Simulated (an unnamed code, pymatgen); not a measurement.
**From a powder pattern to the unit cell**

A single-phase powder gives the lines below with neutrons of λ = 1.1545 Å. It contains Pt, Sc and P.

The pattern is calculated, not measured: kinematic powder neutron diffraction, constant wavelength, bound coherent scattering lengths of natural elements, Lorentz factor 1/(sin² θ cos θ), nuclear scattering alone (pymatgen; isotropic B of 0.21 Å² (Pt), 0.33 Å² (Sc) and 0.32 Å² (P)). Listed are lines of intensity 1 or more between 2° and 95°.

```csv
2θ (°),I
13.815,8.0
24.046,100.0
27.836,87.7
31.201,6.3
39.774,88.2
42.299,4.4
47.016,82.8
49.242,39.5
51.396,2.4
57.510,22.4
59.455,3.6
63.233,49.0
65.075,72.6
66.889,3.0
72.198,61.5
73.931,1.6
77.353,47.5
80.730,3.2
85.739,24.1
87.400,1.9
90.715,58.0
92.374,55.2
```

**Task.** Index the lines, give the cell and say what the absences tell of the space group.

Take 1/d² = (2 sin θ/λ)² for each line. The values are whole multiples N of one number, 0.043407 Å⁻², so the metric is cubic with N = h² + k² + l².

```
2θ (°)  1/d² (Å⁻²)   N       hkl  a = d√N (Å)
13.815     0.04341   1       100       4.7997
24.046     0.13022   3       111       4.7998
27.836     0.17363   4       200       4.7998
31.201     0.21704   5       210       4.7997
39.774     0.34726   8       220       4.7997
42.299     0.39067   9  221, 300       4.7997
47.016     0.47747  11       311       4.7998
49.242     0.52088  12       222       4.7998
51.396     0.56429  13       320       4.7998
57.510     0.69451  16       400       4.7998
59.455     0.73793  17  410, 322       4.7997
63.233     0.82474  19       331       4.7997
65.075     0.86815  20       420       4.7997
66.889     0.91155  21       421       4.7998
72.198     1.04177  24       422       4.7998
73.931     1.08518  25  430, 500       4.7997
77.353     1.17199  27  511, 333       4.7998
80.730     1.25881  29  432, 520       4.7998
85.739     1.38903  32       440       4.7998
87.400     1.43245  33  522, 441       4.7997
90.715     1.51925  35       531       4.7998
92.374     1.56268  36  442, 600       4.7997
```

Cell: a = 4.7997 Å; volume 110.6 Å³.

In the true structure no condition holds for general hkl: the lattice is primitive. The space group sets no further condition on zones or rows. Absences alone leave P23, Pm-3, P432, P-43m and Pm-3m; intensities must choose among them.

The lines alone don't give the cell's content. In the model, 1 formula unit of Sc3PPt fills the cell, 22.1 Å³ a site, density 5.42 g/cm³.

The structure behind the pattern is Sc3PPt in Pm-3m (no. 221):

```csv
site,atom,x,y,z
1a,Pt,0,0,0
3c,Sc,0,1/2,1/2
1b,P,1/2,1/2,1/2
```

The structure is made up (other elements in a known structure type) and was relaxed with DFT (PBE) in that symmetry; it need not be stable.

Run times and hardware (Sc3PPt), all on 4 threads of Intel Xeon Platinum 8488C (Sapphire Rapids), shared host:

| program | run | level | atoms | k-mesh | cutoff | wall time |
| --- | --- | --- | --- | --- | --- | --- |
| pymatgen | neutron powder pattern | – | – | – | – | 1.8 s |
| unnamed code | cell relaxation | PBE | 5 | 6×6×6 | 420 eV | 6.6 s |

[Logs are printed without paths, hosts, clocks, repeated set-up lines and the standing remarks that a program may print on its own settings, such as how far it seeks lower states.]

[A formula made up here can match a known compound.]
